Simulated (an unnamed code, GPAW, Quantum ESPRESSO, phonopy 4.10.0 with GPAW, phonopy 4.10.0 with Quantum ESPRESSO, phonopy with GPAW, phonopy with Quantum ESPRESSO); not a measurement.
# Sr3Cd (Pm-3m): frozen phonons in the unit cell

Wanted: relaxed cell and Γ modes of Sr3Cd (Pm-3m), from more than one program.

Method: DFT PBE, scalar-relativistic, plane waves, PseudoDojo norm-conserving pseudopotentials (first level), in Quantum ESPRESSO 7.5.

Report form: the programs' logs are mostly left out.

The structure was built from a prototype and need not be the compound's stable phase.

### 1. The starting structure

It takes space group Pm-3m (No. 221, cubic). The conventional cell has a = 5.641 Å, b = 5.641 Å, c = 5.641 Å, α = 90.00°, β = 90.00°, γ = 90.00°. Cd has 12 Sr at 3.99 Å nearest. Sr has 8 Sr at 3.99 Å and 4 Cd at 3.99 Å nearest. Farther neighbours are not listed.

### 2. A probe with smearing

A cheap run with smearing and empty bands tells whether the crystal has a gap, which sets the smearing width and the k meshes later on.

This step: DFT PBE, scalar-relativistic, plane waves, PAW; PAW set soft_1 (unnamed code).

Contents of input.yaml:

```yaml
crystal:
  lattice:
    - [5.64119285, 0.0, 0.0]
    - [0.0, 5.64119285, 0.0]
    - [0.0, 0.0, 5.64119285]
  atoms:
    - { symbol: Cd, position: [0.0, 0.0, 0.0] }
    - { symbol: Sr, position: [0.0, 0.5, 0.5] }
    - { symbol: Sr, position: [0.5, 0.0, 0.5] }
    - { symbol: Sr, position: [0.5, 0.5, 0.0] }
kpoints:
  mp_grid: { grid: [4, 4, 4] }
hamiltonian:
  xc: pbe
  pseudopotentials: { kind: paw, paw: { folder: soft_1 } }
scf:
  occupations: { method: gaussian, width: 0.1 }
output:
  forces: true
  stress: true
  eigenvalues: true
```

On the command line:

```console
dft run input.yaml --threads 4 --pin off --max-ram 9216MiB --backend cpu --events-out ev --progress --plain --runs-dir out
```

The job ended after 1.5 s (4 threads of Arm Neoverse V2, shared host; peak memory 0.43 GiB).

Numbers from this step:

* pressure: -0.7066 GPa
* volume per atom: 44.88 Å³
* gap on the k-mesh: 0 eV

No gap opens on this mesh, so smearing is kept; the start stands at -0.71 GPa.

### 3. Relaxing the cell, Quantum ESPRESSO PBE

A level has its own equilibrium cell, which is sought here; levels that aren't relaxed below take the first one's cell. Plane waves with PseudoDojo NC potentials: the basis doesn't move with the atoms and converges with the cutoff.

This step: DFT PBE, scalar-relativistic, plane waves, PseudoDojo norm-conserving pseudopotentials (Quantum ESPRESSO 7.5).

Contents of relax.py:

```python
import os
import numpy as np
from ase.io import read, write
from ase.calculators.espresso import Espresso, EspressoProfile
from ase.constraints import FixSymmetry
from ase.optimize import BFGS
from ase.filters import FrechetCellFilter

def calculator(label):
    return Espresso(profile=EspressoProfile(command='mpirun -n 4 pw.x -nk 4', pseudo_dir=os.path.abspath('pseudo')), directory=label,
                    pseudopotentials={'Cd': 'Cd.upf', 'Sr': 'Sr.upf'}, kpts=(8, 8, 8),
                    input_data=dict(ecutwfc=107.0, ecutrho=428.0, occupations='smearing', smearing='fd', degauss=0.00735, conv_thr=1e-10,
                                    mixing_beta=0.7, electron_maxstep=200, tprnfor=True, tstress=True, disk_io='none'))

atoms = read('POSCAR')
atoms.set_constraint(FixSymmetry(atoms, symprec=1e-3))
atoms.calc = calculator('relax')
opt = BFGS(FrechetCellFilter(atoms), trajectory='relax.traj')
if not opt.run(fmax=0.002, steps=80):
    raise RuntimeError('relaxation not converged')
print('cell', atoms.cell.cellpar().round(4), 'volume per atom', round(atoms.get_volume() / len(atoms), 4))
```

Contents of POSCAR:

```
Cd Sr
 1.0000000000000000
     5.6411928500000004    0.0000000000000000    0.0000000000000000
     0.0000000000000000    5.6411928500000004    0.0000000000000000
     0.0000000000000000    0.0000000000000000    5.6411928500000004
 Cd  Sr 
   1   3
Direct
  0.0000000000000000  0.0000000000000000  0.0000000000000000
  0.0000000000000000  0.5000000000000000  0.5000000000000000
  0.5000000000000000  0.0000000000000000  0.5000000000000000
  0.5000000000000000  0.5000000000000000  0.0000000000000000
```

On the command line:

```console
python relax.py
```

Relaxation path:

| step | energy less that of the first step (eV) | volume (Å³) |
| --- | --- | --- |
| 1 | 0.0000 | 179.52 |
| 2 | -0.0011 | 179.21 |
| 3 | -0.0137 | 171.54 |
| 4 | -0.0138 | 172.00 |

| conventional cell, symmetrised | before | after | change |
| --- | --- | --- | --- |
| a (Å) | 5.641 | 5.561 | -1.4 % |
| b (Å) | 5.641 | 5.561 | -1.4 % |
| c (Å) | 5.641 | 5.561 | -1.4 % |
| volume (Å³/atom) | 44.88 | 43.00 | -4.2 % |

The relaxed structure:

```cif
data_structure
_symmetry_space_group_name_H-M 'P 1'
_symmetry_Int_Tables_number 1
_cell_length_a 5.5613
_cell_length_b 5.5613
_cell_length_c 5.5613
_cell_angle_alpha 90.000
_cell_angle_beta 90.000
_cell_angle_gamma 90.000
_cell_volume 172.00
loop_
_atom_site_label
_atom_site_type_symbol
_atom_site_fract_x
_atom_site_fract_y
_atom_site_fract_z
_atom_site_occupancy
Cd1 Cd 0.00000 0.00000 0.00000 1
Sr2 Sr 0.00000 0.50000 0.50000 1
Sr3 Sr 0.50000 0.00000 0.50000 1
Sr4 Sr 0.50000 0.50000 0.00000 1
```

Worked out from the results:

```
volume per atom : 43.00 Å³
```

The cutoff is raised for this step, since the stress converges more slowly than the forces and a low one would shrink the cell.

### 4. Forces on displaced atoms, Quantum ESPRESSO PBE (own cell)

At the zone centre all cells move alike, so single atoms of the unit cell are moved, by 0.02 Å along the few directions that symmetry leaves unlike.

Contents of forces.py:

```python
import os
import numpy as np
from ase.io import read, write
from ase.calculators.espresso import Espresso, EspressoProfile
from glob import glob

def calculator(label):
    return Espresso(profile=EspressoProfile(command='mpirun -n 4 pw.x -nk 4', pseudo_dir=os.path.abspath('pseudo')), directory=label,
                    pseudopotentials={'Cd': 'Cd.upf', 'Sr': 'Sr.upf'}, kpts=(8, 8, 8),
                    input_data=dict(ecutwfc=94.0, ecutrho=376.0, occupations='smearing', smearing='fd', degauss=0.00735, conv_thr=1e-10,
                                    mixing_beta=0.7, electron_maxstep=200, tprnfor=True, tstress=False, disk_io='none'))

forces = []
for name in sorted(glob('POSCAR-*')):
    atoms = read(name, format='vasp')
    atoms.calc = calculator(name.replace('POSCAR', 'disp'))
    forces.append(atoms.get_forces())
    print(name, 'energy', round(atoms.get_potential_energy(), 6), 'eV  largest force', round(float(abs(forces[-1]).max()), 5), 'eV/A', flush=True)
np.save('forces.npy', np.array(forces))
```

Contents of POSCAR:

```
Cd Sr
 1.0000000000000000
     5.5612539000000023    0.0000000000000000    0.0000000000000000
     0.0000000000000000    5.5612539000000023    0.0000000000000000
     0.0000000000000000    0.0000000000000000    5.5612539000000023
 Cd  Sr 
   1   3
Direct
  0.0000000000000000  0.0000000000000000  0.0000000000000000
  0.0000000000000000  0.4999999999999999  0.4999999999999999
  0.4999999999999999  0.0000000000000000  0.4999999999999999
  0.4999999999999999  0.4999999999999999  0.0000000000000000
```

Contents of displace.py:

```python
import phonopy
from phonopy.interface.calculator import read_crystal_structure, write_supercells_with_displacements

cell, info = read_crystal_structure('POSCAR', interface_mode='vasp')
ph = phonopy.Phonopy(cell, supercell_matrix=[1, 1, 1], primitive_matrix='P')
ph.generate_displacements(distance=0.02)
write_supercells_with_displacements('vasp', ph.supercell, ph.supercells_with_displacements)
ph.save('phonopy_disp.yaml')
print(len(ph.supercells_with_displacements), 'displaced supercells of', len(ph.supercell), 'atoms')
```

On the command line:

```console
python displace.py
python forces.py
```

The largest force components lie between 0.0080 and 0.052 eV/Å.

### 5. Force constants by phonopy, Quantum ESPRESSO PBE (own cell)

Forces over shifts give the constants, symmetry fills in the rest, and the drift of the forces is removed so that the acoustic modes vanish at Γ.

Contents of phonons.py:

```python
import numpy as np
import phonopy

ph = phonopy.load('phonopy_disp.yaml', produce_fc=False, is_nac=False)
f = np.load('forces.npy')
ph.forces = f - f.mean(axis=1, keepdims=True)
ph.produce_force_constants()
ph.symmetrize_force_constants()
ph.run_qpoints([[0, 0, 0]])
print('THz', np.round(ph.qpoints.frequencies[0], 3))
ph.set_irreps([0, 0, 0], degeneracy_tolerance=0.05)
ph.show_irreps()
```

On the command line:

```console
python phonons.py
```

Numbers from this step:

```
highest optical zone-centre mode (no LO-TO term) : 127.2 cm⁻¹
lowest optical zone-centre mode                  : 34.71 cm⁻¹
```

No LO-TO term; unit eigenvectors of the mass-weighted matrix. Modes at Γ, with each element's share of the kinetic energy:

```csv
mode,frequency (cm⁻¹),symmetry,Cd %,Sr %
1,0.0,T1u,30,70
2,0.0,T1u,30,70
3,0.0,T1u,30,70
4,34.7,T1u,70,30
5,34.7,T1u,70,30
6,34.7,T1u,70,30
7,60.7,T2u,0,100
8,60.7,T2u,0,100
9,60.7,T2u,0,100
10,127.2,T1u,0,100
11,127.2,T1u,0,100
12,127.2,T1u,0,100
```

Displacements in mode 4 (34.7 cm⁻¹), the largest set to 1:
```
Cd1  1.00  0.00  0.00
Sr2 -0.34  0.00  0.00
Sr3 -0.47  0.00  0.00
Sr4 -0.47  0.00  0.00
```

Displacements in mode 10 (127.2 cm⁻¹), the largest set to 1:
```
Cd1 -0.07  0.00  0.00
Sr2  1.00  0.00  0.00
Sr3 -0.46  0.00  0.00
Sr4 -0.46  0.00  0.00
```

The lowest optical mode at Γ lies at 35 cm⁻¹.

### 6. The level's own cell, GPAW PBE

A level has its own equilibrium cell, which is sought here; levels that aren't relaxed below take the first one's cell. Plane waves don't move with the atoms and converge with the cutoff; the PAW setups add fixed atomic parts.

This step: DFT PBE, scalar-relativistic, plane waves, GPAW PAW setups (GPAW 26.7.0).

Contents of relax.py:

```python
import os
import numpy as np
from ase.io import read, write
from gpaw import GPAW, PW, FermiDirac
from ase.constraints import FixSymmetry
from ase.optimize import BFGS
from ase.filters import FrechetCellFilter

def calculator(label):
    return GPAW(mode=PW(650), xc='PBE', kpts={'size': (8, 8, 8), 'gamma': True}, occupations=FermiDirac(0.1),
                convergence={'forces': 1e-4, 'density': 1e-7}, maxiter=200, txt=label + '.txt')

atoms = read('POSCAR')
atoms.set_constraint(FixSymmetry(atoms, symprec=1e-3))
atoms.calc = calculator('relax')
opt = BFGS(FrechetCellFilter(atoms), trajectory='relax.traj')
if not opt.run(fmax=0.002, steps=80):
    raise RuntimeError('relaxation not converged')
print('cell', atoms.cell.cellpar().round(4), 'volume per atom', round(atoms.get_volume() / len(atoms), 4))
```

POSCAR is that of step 4.

On the command line:

```console
mpirun -n 4 gpaw python relax.py
```

Little changed from the start: no atom moved by 0.005 Å and no cell edge by 0.1 %.

Numbers from this step:

| Item | Value |
| --- | --- |
| volume per atom | 43.12 Å³ |

Its volume is 0.3 % above that of the first level. The cutoff is raised for this step, since the stress converges more slowly than the forces and a low one would shrink the cell.

### 7. Displaced cells, GPAW PBE (own cell)

Contents of forces.py:

```python
import os
import numpy as np
from ase.io import read, write
from gpaw import GPAW, PW, FermiDirac
from glob import glob
from ase.parallel import parprint, world

def calculator(label):
    return GPAW(mode=PW(500), xc='PBE', kpts={'size': (8, 8, 8), 'gamma': True}, occupations=FermiDirac(0.1),
                convergence={'forces': 1e-4, 'density': 1e-7}, maxiter=200, txt=label + '.txt')

forces = []
for name in sorted(glob('POSCAR-*')):
    atoms = read(name, format='vasp')
    atoms.calc = calculator(name.replace('POSCAR', 'disp'))
    forces.append(atoms.get_forces())
    parprint(name, 'energy', round(atoms.get_potential_energy(), 6), 'eV  largest force', round(float(abs(forces[-1]).max()), 5), 'eV/A', flush=True)
if world.rank == 0:
    np.save('forces.npy', np.array(forces))
```

Contents of POSCAR:

```
Cd Sr
 1.0000000000000000
     5.5664954999999967    0.0000000000000000    0.0000000000000000
     0.0000000000000000    5.5664954999999967    0.0000000000000000
     0.0000000000000000    0.0000000000000000    5.5664954999999967
 Cd  Sr 
   1   3
Direct
  0.0000000000000000  0.0000000000000000  0.0000000000000000
  0.0000000000000000  0.4999999999999999  0.4999999999999999
  0.4999999999999999  0.0000000000000000  0.4999999999999999
  0.4999999999999999  0.4999999999999999  0.0000000000000000
```

displace.py is that of step 4.

On the command line:

```console
python displace.py
mpirun -n 4 gpaw python forces.py
```

Worked out from the results:

```
net force left over, by displaced cell : 3.00e-5, 1.00e-5 eV/Å
```

The largest force components lie between 0.0079 and 0.052 eV/Å.

### 8. From forces to phonons, GPAW PBE (own cell)

phonons.py is that of step 5.

On the command line:

```console
python phonons.py
```

Worked out from the results:

```yaml
highest_optical_zone_centre_mode_no_lo_to_term: 127.4 cm⁻¹
lowest_optical_zone_centre_mode: 34.8 cm⁻¹
```

No LO-TO term; unit eigenvectors of the mass-weighted matrix. The modes at Γ (shares of kinetic energy by element, %):

```csv
mode,frequency (cm⁻¹),symmetry,Cd %,Sr %
1,0.0,T1u,30,70
2,0.0,T1u,30,70
3,0.0,T1u,30,70
4,34.8,T1u,70,30
5,34.8,T1u,70,30
6,34.8,T1u,70,30
7,60.8,T2u,0,100
8,60.8,T2u,0,100
9,60.8,T2u,0,100
10,127.4,T1u,0,100
11,127.4,T1u,0,100
12,127.4,T1u,0,100
```

The highest optical mode goes from 127.2 cm⁻¹ in the first level to 127.4 cm⁻¹, in a cell 0.3 % larger.

### 9. The two compared: Quantum ESPRESSO PBE PseudoDojo 94 (own cell) and GPAW PBE 500 (own cell)

Modes are matched by rank at each shared wavevector, so modes of unlike symmetry can be paired where their order differs.

Worked out from the results:

- root-mean-square difference: 0.13 cm⁻¹
- largest difference: 0.2 cm⁻¹

Mode numbers are those of the first run; the acoustic modes at Γ are left out. Frequencies side by side, by row:

```
q (reciprocal lattice)  mode  Quantum ESPRESSO PBE PseudoDojo 94 (own cell) (cm⁻¹)  GPAW PBE 500 (own cell) (cm⁻¹)
                 0 0 0     4                                                 34.71                            34.8
                 0 0 0     5                                                 34.71                            34.8
                 0 0 0     6                                                 34.71                            34.8
                 0 0 0     7                                                 60.72                            60.8
                 0 0 0     8                                                 60.72                            60.8
                 0 0 0     9                                                 60.72                            60.8
                 0 0 0    10                                                 127.2                           127.4
                 0 0 0    11                                                 127.2                           127.4
                 0 0 0    12                                                 127.2                           127.4
```

The largest difference on the solved modes is 0.20 cm⁻¹, 0.16 % of the first level's highest frequency.

### 10. Forces on displaced atoms, GPAW PBE szp(dzp)

Atomic orbitals (szp(dzp)) on a grid make a smaller and less complete basis than plane waves.

This step: DFT PBE, scalar-relativistic, numerical atomic orbitals (szp(dzp)), GPAW PAW setups (GPAW 26.7.0).

Changes to forces.py since step 7:

```diff
@@ -3,3 +3,3 @@
 from ase.io import read, write
-from gpaw import GPAW, PW, FermiDirac
+from gpaw import GPAW, FermiDirac
 from glob import glob
@@ -8,4 +8,4 @@
 def calculator(label):
-    return GPAW(mode=PW(500), xc='PBE', kpts={'size': (8, 8, 8), 'gamma': True}, occupations=FermiDirac(0.1),
-                convergence={'forces': 1e-4, 'density': 1e-7}, maxiter=200, txt=label + '.txt')
+    return GPAW(mode='lcao', basis='szp(dzp)', h=0.14, xc='PBE', kpts={'size': (8, 8, 8), 'gamma': True},
+                occupations=FermiDirac(0.1), convergence={'density': 1e-7}, maxiter=200, txt=label + '.txt')
```

Contents of POSCAR:

```
Cd Sr
 1.0000000000000000
     5.5612539000000023    0.0000000000000000    0.0000000000000000
     0.0000000000000000    5.5612539000000023    0.0000000000000000
     0.0000000000000000    0.0000000000000000    5.5612539000000023
 Cd  Sr 
   1   3
Direct
  0.0000000000000000  0.0000000000000000  0.0000000000000000
  0.0000000000000000  0.4999999999999999  0.4999999999999999
  0.4999999999999999  0.0000000000000000  0.4999999999999999
  0.4999999999999999  0.4999999999999999  0.0000000000000000
```

displace.py is that of step 7.

On the command line:

```console
python displace.py
mpirun -n 4 gpaw python forces.py
```

The run was cut off at its time limit.

The time allotted to this level ran out, so this level gives no phonons.

### 11. All levels side by side

Results are set side by side.

Optical modes at the zone centre, no LO-TO term. Levels:

```
                                        level  volume (Å³/atom)  highest (cm⁻¹)  median (cm⁻¹)  lowest optical (cm⁻¹)  imaginary modes
Quantum ESPRESSO PBE PseudoDojo 94 (own cell)                43           127.2           60.7                   34.7                0
                      GPAW PBE 500 (own cell)             43.12           127.4           60.8                   34.8                0
```

The highest mode spans 127.2 to 127.4 cm⁻¹ over the rows.

### 12. Summary of results

| Quantity | Value |
| --- | --- |
| space group after relaxation | Pm-3m |
| highest and lowest optical mode, Quantum ESPRESSO PBE PseudoDojo 94 (own cell) | 127 and 35 cm⁻¹ |
| highest and lowest optical mode, GPAW PBE 500 (own cell) | 127 and 35 cm⁻¹ |
| highest optical zone-centre mode (no LO-TO term) (first level) | 127.2 cm⁻¹ |

In words: With Quantum ESPRESSO PBE the optical modes of Sr3Cd at the zone centre run from 35 to 127 cm⁻¹, so it is stable at Γ. Each in its own relaxed cell, GPAW PBE 500 misses Quantum ESPRESSO PBE PseudoDojo 94 by 0.10 % of its highest frequency (root mean square). Where modes are paired by rank, a crossing of modes can hide larger changes than these shares show. No phonons were obtained from GPAW PBE szp(dzp). No row of the table has an imaginary mode at the zone centre; other wavevectors were not solved. These are harmonic frequencies at zero temperature: anharmonic shifts and linewidths and thermal expansion are left out. In a metal the frequencies hang on the k mesh and the smearing, most of all near Kohn anomalies. The structure is a hypothetical one, built on a prototype. The electrons are smeared by 0.1 eV in the forces, which acts like an electron temperature; in a metal or semimetal, modes can move by several per cent with it and with the k mesh.

[Host names and launcher messages were left out of these logs when they were recorded.]

[Logs are printed without paths, hosts, clocks, repeated set-up lines and the standing remarks that a program may print on its own settings, such as how far it seeks lower states.]

[Hosts, paths, dates, database ids (printed as entryN), source tags and the programs' standing remarks are cut or masked in the printed files.]
